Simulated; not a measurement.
# Sensitivity of the G0W0 gap of Te2Pd (1T monolayer)

Aim: change settings of a G0W0 run on Te2Pd (1T monolayer) and see what moves.

Program: an electronic-structure code. Level of theory: G0W0 on PBEsol, plane waves, PAW. Results are calculated unless marked as measured.

In doubt: GW ran without a cut-off Coulomb interaction for the vacuum (step 4), so the values of those runs are not to be relied on.

## Step 1: The structure

The cell holds 3 atoms: 1 Pd and 2 Te. Cell: a = 3.971 Å, b = 3.971 Å, c = 28.600 Å, α = 90.0°, β = 90.0°, γ = 120.0°. Vacuum lies along c.

The structure was relaxed with PBEsol. The runs that relaxed it are not among those shown. Spin-orbit coupling is left out unless a step names it. The default PAW set here is soft_2. Its files were made with PBE. The Coulomb interaction is cut off across the vacuum.

## Step 2: The base run: 3×3×1 mesh, 241 empty bands, screening to 42 eV

G0W0 replaces the xc potential by the self-energy, built once from these orbitals. Only a window of levels is corrected, while the sums run over the empty bands that the input names.

input.yaml

```yaml
crystal:
  lattice:
    - [3.9710432562, 0.0, 0.0]
    - [-1.9855216281, 3.4390243394, 0.0]
    - [0.0, 0.0, 28.6]
  atoms:
    - { symbol: Pd, position: [0.0, 0.0, 0.5] }
    - { symbol: Te, position: [0.3333333333, 0.6666666667, 0.5475690904] }
    - { symbol: Te, position: [0.6666666667, 0.3333333333, 0.4524309096] }
  periodic: [true, true, false]
kpoints:
  mp_grid: { grid: [3, 3, 1] }
hamiltonian:
  xc: pbesol
scf:
  occupations: { method: fixed }
gw:
  n_empty_bands: 241
  ecut_chi: 42.0
  qp_bands: [v2, c2]
  qp_kpoints: band_edges
  screening: { model: contour_deformation }
```

On the command line:

```bash
$ dft run input.yaml --threads 4 --pin off --max-ram 13824MiB --backend cpu --events-out ev --progress --plain --runs-dir out
```

Numbers of over 12 decimals in the logs are rounded to 6 here.

Log:

```text
Engine: dft, aarch64-unknown-linux-gnu
Pseudopotentials: kind: paw
Pseudopotential: Pd, paw, valence charge 18, recommended cutoff 420 eV (normal), Pd.paw
Pseudopotential: Te, paw, valence charge 16, recommended cutoff 420 eV (normal), Te.paw
Functional definition: PBEsol
  exchange = pbesol_x
  correlation = pbesol_c
Crystal: 3 atoms, lattice volume = 390.576 Å³
Basis set: ecut = 420 eV, 7715 PW (Γ)
Bands: 30, of which v1, the nominal top of the filled ones, is band 25 counted from 1 (24 counted from 0)
Symmetry: 12 space group operations
Space group: P-3m1 (ITA 164), of the structure as read, at distance tolerance 7.3e-5 Å
k-points: 3 of 9
Non-local potential: Pd, projectors of the file, l = 0: 2, l = 1: 2, l = 2: 2, l = 3: 1
Non-local potential: Te, projectors of the file, l = 0: 2, l = 1: 2, l = 2: 2, l = 3: 2
PAW form: soft (Blöchl's): semilocal exchange-correlation on the pseudo side does not see the compensation charge
PAW frozen core: Pd, regenerated for the run's functional, and the local potential with it (the file was generated under x = pbe(κ = 0.804, μ = 0.219515), c = pbe(β = 0.066725))
PAW frozen core: Te, regenerated for the run's functional, and the local potential with it (the file was generated under x = pbe(κ = 0.804, μ = 0.219515), c = pbe(β = 0.066725))
PAW one-centre angular grid: Pd, 590 points (default); XC on 64 Gauss nodes
PAW one-centre angular grid: Te, 590 points (default); XC on 64 Gauss nodes
Initial density: superposition of atomic densities (neutral atoms: chi_scale 0, normalization atom), corrected by the library's trained network
Initial wavefunctions: pseudopotential atomic-orbital guess
Functional: x = pbesol(κ = 0.804, μ = 0.123457), c = pbesol(β = 0.046)
SCF iter   1: F=—  HF=-20710.456766 eV  |F-HF|=—  |Δ(HF+E_count)|=         —  Δρ=3.81e-3  dr2=6.76e-2  ethr=1.77e-3  ⟨swp⟩=6.3  Hψ=457  notcnv=0  defer=9
preconditioner: auto → Resta (q_TF=auto, 1.937 Å⁻¹)  ε∞=2.1  [insulator: Δε(μ)=0.628 eV  Ē_g=8.329 eV  n_scr=46 (ndim 8)  ℏωp=8.8 eV  f_vac=0.765  ε∞_Penn≈2.1  vacuum switching on, ρ_ref=5.0e-3 e/Å³]
SCF iter   2: F=—  HF=-20710.448469 eV  |F-HF|=—  |Δ(HF+E_count)|=   8.30e-3  Δρ=3.51e-3  dr2=7.68e-2  ethr=1.35e-4  ⟨swp⟩=3.7  Hψ=273  notcnv=0  defer=9
SCF iter   3: F=—  HF=-20710.436915 eV  |F-HF|=—  |Δ(HF+E_count)|=   1.16e-2  Δρ=1.03e-3  dr2=5.88e-3  ethr=1.35e-4  ⟨swp⟩=3.0  Hψ=128  notcnv=0  defer=9
SCF iter   4: F=—  HF=-20710.435799 eV  |F-HF|=—  |Δ(HF+E_count)|=   1.12e-3  Δρ=1.84e-4  dr2=2.27e-4  ethr=1.18e-5  ⟨swp⟩=3.0  Hψ=159  notcnv=0  defer=9
SCF iter   5: F=—  HF=-20710.435831 eV  |F-HF|=—  |Δ(HF+E_count)|=   3.25e-5  Δρ=5.30e-5  dr2=1.66e-5  ethr=4.53e-7  ⟨swp⟩=3.3  Hψ=190  notcnv=0  defer=9
[...]
NSCF: frozen V_eff on 3 k-points
G₀W₀ screening: q 1/3
[... further progress lines ...]
NSCF: frozen V_eff on 1 k-points
NSCF: frozen V_eff on 1 k-points
[...]
SCF converged after 8 iterations
Free energy (F): -20710.435849 eV
Harris-Foulkes:  -20710.435849 eV  (|F-HF|=8.25e-9)
Internal energy: -20710.435849 eV  (E = F + TS)
E sigma→0 (E₀):  -20710.435849 eV
Fermi energy:    -4.416705 eV
--- Per-component energies (eV) ---
  E_band       = -1546.308712
  E_kinetic    = 875.685951
  E_local      = -100427.251718  (includes V_loc(G=0)·N_el)
  E_nonlocal   = -397.535445
  E_hartree    = 49956.385724
  E_xc         = -414.732645
  E_vxc        = -419.893876  (∫ρ·V_xc dr)
  E_paw        = -12854.204093  (= ΣΔE_a)
  E_vpaw       = -1090.098364  (= ΣTr[D̂ρ^β])
  E_aug_tail   = -0.000177  (compensation charges beyond the density's cutoff)
  E_ewald      = 42550.164399
  E_core_change = 1.052154  (= ΣΔE_core)
  E_smearing   = -0.000000  (= −TS)
  E_closure    = -0.000000  (closes the sum)
  Σ components = -20710.435849   (vs F -20710.435849, Δ=0.00e0)
--- Band table (eV) ---
  k-point 0: bands = [... 21 lower, -6.4905, -5.2532, -4.4167, -4.4167, -2.6607, -2.6607, -0.6113 (-0.6142°), -0.5284, ... 1 higher]
  k-point 1: bands = [... 21 lower, -7.3070, -6.7978, -5.9113, -5.6196, -3.7707, -2.8805, -0.6149, 0.5495, ... 1 higher]
  k-point 2: bands = [... 21 lower, -7.8473, -6.9954, -6.5583, -6.5583, -3.8736, -3.8736, 0.5539, 1.9846, ... 1 higher]
  ° read free of the cell's end (the report's vacuum.weakly_bound_levels)
--- G₀W₀: contour deformation, 7 samples at zero and on the imaginary axis and 1 off it, 9 q-points, 241 empty bands' worth ---
  eigenvalues of the whole cell's RPA ε∞ on this k-mesh (on a slab, of 1 + 4πα/V) = 1.1816, 3.6325, 3.6325; static W/v taken at q = 0 is 0.473561
  bands read: the sum over 266 bands ends inside a degenerate multiplet in 1 slot, whose members it reads at an even weight; the widest, k=2: bands 266 to 267 (counted from 1) at 1/2 each
  gw.qp_kpoints: band_edges: 3 of 3 stored k-points solved, in 1 pass; an edge of the gap read off the rows below is read off those points alone
    ik  band        ε_KS         Σx   Σc(E_QP)       V_xc       Z   E_QP_lin       E_QP  E_QP is
     0    24     -4.4167   -16.2035     1.0861   -15.2192  0.7135    -4.3152    -4.3149  root
     0    25     -4.4167   -16.2035     1.0861   -15.2192  0.7135    -4.3152    -4.3149  root
     0    26     -2.6607   -16.7277    -2.2200   -19.8017  0.7010    -1.7661    -1.8067  root
     0    27     -2.6607   -16.7277    -2.2200   -19.8017  0.7010    -1.7661    -1.8067  root
     1    24     -5.9113   -18.4829     2.1166   -16.3850  0.6957    -5.8927    -5.8927  root
     1    25     -5.6196   -17.1116     1.6034   -15.4926  0.7021    -5.6352    -5.6352  root
     1    26     -3.7707   -14.7471    -2.3562   -17.8073  0.6992    -3.0366    -3.0668  root
     1    27     -2.8805   -15.3443    -2.4146   -18.5535  0.6979    -2.0488    -2.0859  root
     2    24     -6.5583   -24.4867     3.5790   -20.9551  0.6760    -6.5108    -6.5109  root
     2    25     -6.5583   -24.4867     3.5790   -20.9551  0.6760    -6.5108    -6.5109  root
     2    26     -3.8736   -14.2373    -2.3689   -17.3033  0.7038    -3.1507    -3.1764  root
     2    27     -3.8736   -14.2373    -2.3689   -17.3033  0.7038    -3.1507    -3.1764  root
```

Wall time 14 s (4 threads of Arm Neoverse V1, shared host); peak memory 1.2 GiB.

The column dr2 measures how far the density is from self-consistency, as an energy; F and HF (Harris–Foulkes) agree once it is small.

This step gave:

```yaml
bands_summed: 266
plane_waves_in_the_screening_matrix: 235
q_points_in_the_mesh: 9
g0w0_gap_on_the_mesh: 1.138 eV
k_of_the_valence_top: 0, 0, 0
k_of_the_conduction_bottom: 0.3333, 0.3333, 0
starting_gap_on_the_mesh: 0.5431 eV
z_at_the_valence_top: 0.7135
z_at_the_conduction_bottom: 0.7038
least_direct_g0w0_gap_on_the_computed_points: 2.508 eV
```

The gap on the mesh goes from 0.54 eV to 1.14 eV, a correction of +0.60 eV. Between the two edge states, bare exchange in place of the xc potential would open the gap by 4.05 eV, and correlation takes back 3.46 eV.

## Step 3: Variant: taller cell

The cell differs from the one that the last finished run ended in (c 28.600 → 40.600 Å).

input.yaml

```yaml
crystal:
  lattice:
    - [3.9710432562, 0.0, 0.0]
    - [-1.9855216281, 3.4390243394, 0.0]
    - [0.0, 0.0, 40.6]
  atoms:
    - { symbol: Pd, position: [0.0, 0.0, 0.5] }
    - { symbol: Te, position: [0.3333333333, 0.6666666667, 0.5335092608] }
    - { symbol: Te, position: [0.6666666667, 0.3333333333, 0.4664907392] }
  periodic: [true, true, false]
kpoints:
  mp_grid: { grid: [3, 3, 1] }
hamiltonian:
  xc: pbesol
scf:
  occupations: { method: fixed }
gw:
  n_empty_bands: 342
  ecut_chi: 42.0
  qp_bands: [v2, c2]
  qp_kpoints: band_edges
  screening: { model: contour_deformation }
```

Log:

```text
[...]
Crystal: 3 atoms, lattice volume = 554.454 Å³
Basis set: ecut = 420 eV, 10923 PW (Γ)
Bands: 30, of which v1, the nominal top of the filled ones, is band 25 counted from 1 (24 counted from 0)
Symmetry: 12 space group operations
[...]
k-points: 3 of 9
[...]
SCF iter   1: F=—  HF=-20710.456981 eV  |F-HF|=—  |Δ(HF+E_count)|=         —  Δρ=3.20e-3  dr2=6.80e-2  ethr=1.77e-3  ⟨swp⟩=6.7  Hψ=503  notcnv=0  defer=8
[...]
SCF iter   7: F=-20710.435890 eV  HF=-20710.435890 eV  |F-HF|=2.54e-8  |Δ(HF+E_count)|=   2.62e-9  Δρ=2.58e-6  dr2=2.32e-8  ethr=2.00e-10  ⟨swp⟩=22.7  Hψ=609  notcnv=0
SCF 1 converged in 7 iterations: F = -20710.435890 eV  dr2 = 2.32e-8
[...]
NSCF: frozen V_eff on 3 k-points
G₀W₀ screening: q 1/3
[... further progress lines ...]
[...]
SCF converged after 7 iterations
Free energy (F): -20710.435890 eV
[...]
Internal energy: -20710.435890 eV  (E = F + TS)
E sigma→0 (E₀):  -20710.435890 eV
Fermi energy:    -4.417016 eV
[...]
--- Band table (eV) ---
  k-point 0: bands = [... 21 lower, -6.4908, -5.2535, -4.4170, -4.4170, -2.6610, -2.6610, -0.6141 (-0.6142°), -0.5312, ... 1 higher]
  k-point 1: bands = [... 21 lower, -7.3073, -6.7981, -5.9116, -5.6199, -3.7710, -2.8808, -0.6152, 0.5490, ... 1 higher]
  k-point 2: bands = [... 21 lower, -7.8476, -6.9957, -6.5586, -6.5586, -3.8739, -3.8739, 0.5537, 1.9845, ... 1 higher]
  ° read free of the cell's end (the report's vacuum.weakly_bound_levels)
[...]
0    24     -4.4170   -16.2035     1.0873   -15.2192  0.7137    -4.3144    -4.3140  root
     0    25     -4.4170   -16.2035     1.0873   -15.2192  0.7137    -4.3144    -4.3140  root
     0    26     -2.6610   -16.7278    -2.2195   -19.8018  0.7012    -1.7659    -1.8066  root
     0    27     -2.6610   -16.7278    -2.2195   -19.8018  0.7012    -1.7659    -1.8066  root
     1    24     -5.9116   -18.4830     2.1166   -16.3850  0.6957    -5.8930    -5.8930  root
     1    25     -5.6199   -17.1116     1.6028   -15.4926  0.7023    -5.6361    -5.6361  root
     1    26     -3.7710   -14.7473    -2.3585   -17.8074  0.6995    -3.0394    -3.0693  root
     1    27     -2.8808   -15.3443    -2.4143   -18.5535  0.6981    -2.0487    -2.0859  root
     2    24     -6.5586   -24.4866     3.5755   -20.9551  0.6761    -6.5146    -6.5146  root
     2    25     -6.5586   -24.4866     3.5755   -20.9551  0.6761    -6.5146    -6.5146  root
     2    26     -3.8739   -14.2373    -2.3704   -17.3033  0.7040    -3.1527    -3.1783  root
     2    27     -3.8739   -14.2373    -2.3704   -17.3033  0.7040    -3.1527    -3.1783  root
```

Elapsed: 33 s, on 4 threads; peak memory 2 GiB.

The G0W0 gap on the mesh is 1.136 eV.

Against the base:

```tsv
setting	base	variant
empty bands	241	342
cell height (Å)	28.6	40.6
```

```tsv
quantity	variant	base
starting gap on the mesh	0.543	0.543
G0W0 gap on the mesh	1.136	1.138
least direct G0W0 gap on the computed points	2.507	2.508
Z at the valence top	0.714	0.714
Z at the conduction bottom	0.704	0.704
```

## Step 4: Variant: repeated sheets, Coulomb interaction not cut

The cell differs from the one that the last finished run ended in (c 40.600 → 18.700 Å).

input.yaml

```yaml
crystal:
  lattice:
    - [3.9710432562, 0.0, 0.0]
    - [-1.9855216281, 3.4390243394, 0.0]
    - [0.0, 0.0, 18.7]
  atoms:
    - { symbol: Pd, position: [0.0, 0.0, 0.5] }
    - { symbol: Te, position: [0.3333333333, 0.6666666667, 0.5727527266] }
    - { symbol: Te, position: [0.6666666667, 0.3333333333, 0.4272472734] }
  periodic: [true, true, true]
kpoints:
  mp_grid: { grid: [3, 3, 1] }
hamiltonian:
  xc: pbesol
scf:
  occupations: { method: fixed }
gw:
  n_empty_bands: 157
  ecut_chi: 42.0
  qp_bands: [v2, c2]
  qp_kpoints: band_edges
  screening: { model: contour_deformation }
```

Log:

```text
[...]
Crystal: 3 atoms, lattice volume = 255.377 Å³
Basis set: ecut = 420 eV, 5031 PW (Γ)
Bands: 30, of which v1, the nominal top of the filled ones, is band 25 counted from 1 (24 counted from 0)
Symmetry: 12 space group operations
[...]
k-points: 3 of 9
[...]
SCF iter   1: F=—  HF=-20710.453196 eV  |F-HF|=—  |Δ(HF+E_count)|=         —  Δρ=4.61e-3  dr2=6.68e-2  ethr=1.77e-3  ⟨swp⟩=5.0  Hψ=348  notcnv=0  defer=9
[...]
SCF iter   8: F=-20710.435951 eV  HF=-20710.435951 eV  |F-HF|=4.51e-10  |Δ(HF+E_count)|=   2.23e-7  Δρ=2.44e-6  dr2=1.74e-8  ethr=2.00e-10  ⟨swp⟩=11.7  Hψ=414  notcnv=0
SCF 1 converged in 8 iterations: F = -20710.435951 eV  dr2 = 1.74e-8
[...]
G₀W₀ screening: q 1/3
[... further progress lines ...]
[...]
SCF converged after 8 iterations
Free energy (F): -20710.435951 eV
[...]
Internal energy: -20710.435951 eV  (E = F + TS)
E sigma→0 (E₀):  -20710.435951 eV
Fermi energy:    0.482819 eV
[...]
--- Band table (eV) ---
  k-point 0: bands = [... 21 lower, -1.5909, -0.3537, 0.4828, 0.4828, 2.2388, 2.2388, 4.2525, 4.3899, ... 1 higher]
  k-point 1: bands = [... 21 lower, -2.4074, -1.8983, -1.0118, -0.7201, 1.1289, 2.0191, 4.2846, 5.4560, ... 1 higher]
  k-point 2: bands = [... 21 lower, -2.9477, -2.0959, -1.6587, -1.6587, 1.0260, 1.0260, 5.4534, 6.8847, ... 1 higher]
[...]
0    24      0.4828   -16.3341     1.2270   -15.2192  0.7145     0.5945     0.5949  root
     0    25      0.4828   -16.3341     1.2270   -15.2192  0.7145     0.5945     0.5949  root
     0    26      2.2388   -16.6269    -2.2775   -19.8018  0.7020     3.1793     3.1362  root
     0    27      2.2388   -16.6269    -2.2775   -19.8018  0.7020     3.1793     3.1362  root
     1    24     -1.0118   -18.5757     2.2428   -16.3851  0.6962    -0.9597    -0.9596  root
     1    25     -0.7201   -17.2172     1.7333   -15.4927  0.7029    -0.7113    -0.7113  root
     1    26      1.1289   -14.6338    -2.4234   -17.8074  0.7001     1.9125     1.8790  root
     1    27      2.0191   -15.2486    -2.4723   -18.5536  0.6985     2.8905     2.8518  root
     2    24     -1.6587   -24.5603     3.6980   -20.9552  0.6770    -1.5665    -1.5659  root
     2    25     -1.6587   -24.5603     3.6980   -20.9552  0.6770    -1.5665    -1.5659  root
     2    26      1.0260   -14.1334    -2.4308   -17.3033  0.7048     1.7930     1.7651  root
     2    27      1.0260   -14.1334    -2.4308   -17.3033  0.7048     1.7930     1.7651  root
```

Run time: 6 s. Hardware: 4 threads; peak memory 0.71 GiB; 21 s of CPU time.

Against the base:

```tsv
setting	base	variant
empty bands	241	157
cell height (Å)	28.6	18.7
Coulomb cut-off	across the vacuum	none
```

```tsv
quantity	variant	base
starting gap on the mesh	0.543	0.543
G0W0 gap on the mesh	1.170	1.138
least direct G0W0 gap on the computed points	2.541	2.508
Z at the valence top	0.715	0.714
Z at the conduction bottom	0.705	0.704
```

## Step 5: What came out

- base: 1.14 eV, 14 s
- taller cell: 1.14 eV, 33 s
- repeated sheets, Coulomb interaction not cut: 1.17 eV, 6 s

In words: Taller cell: the gap moves by −0.003 eV and the time by a factor of 2.4. The variant differs from the base in empty bands and cell height together, so the change can't be laid to one of them. Repeated sheets, Coulomb interaction not cut: the gap moves by +0.03 eV and the time by a factor of 0.44; such settings are too crude to quote. The variant differs from the base in empty bands, cell height and Coulomb cut-off together, so the change can't be laid to one of them. All runs here use a coarse mesh and modest cutoffs; they test settings and are not final values. Mesh or cutoff lie under what a gap needs, so these runs test behaviour and cost; their gaps are not to be quoted. The mesh in the plane is coarse for a sheet; gap and any exciton binding can still move on denser ones. The runs have no spin polarisation. For a closed low-spin shell that is the natural state; where a d or f shell is open it is a constraint, and the gap is then not the crystal's own. With d states at the gap, one-shot GW leans hard on its start. The many-body steps are scalar-relativistic: spin-orbit coupling is not in them.

[Paths, hosts, dates, memory and timing lines, banners, echoed tables and standing remarks are left out of the program output.]

[Logs are printed without paths, hosts, clocks, repeated set-up lines and the standing remarks that a program may print on its own settings, such as how far it seeks lower states.]

[Runs of the session that timed out or met a known fault of the program may be left out.]

[Cells called generated may have been cut or substituted from an entry of the Crystallography Open Database or the Materials Project.]

[Hosts, paths, dates, database ids (printed as entryN), source tags and the programs' standing remarks are cut or masked in the printed files.]
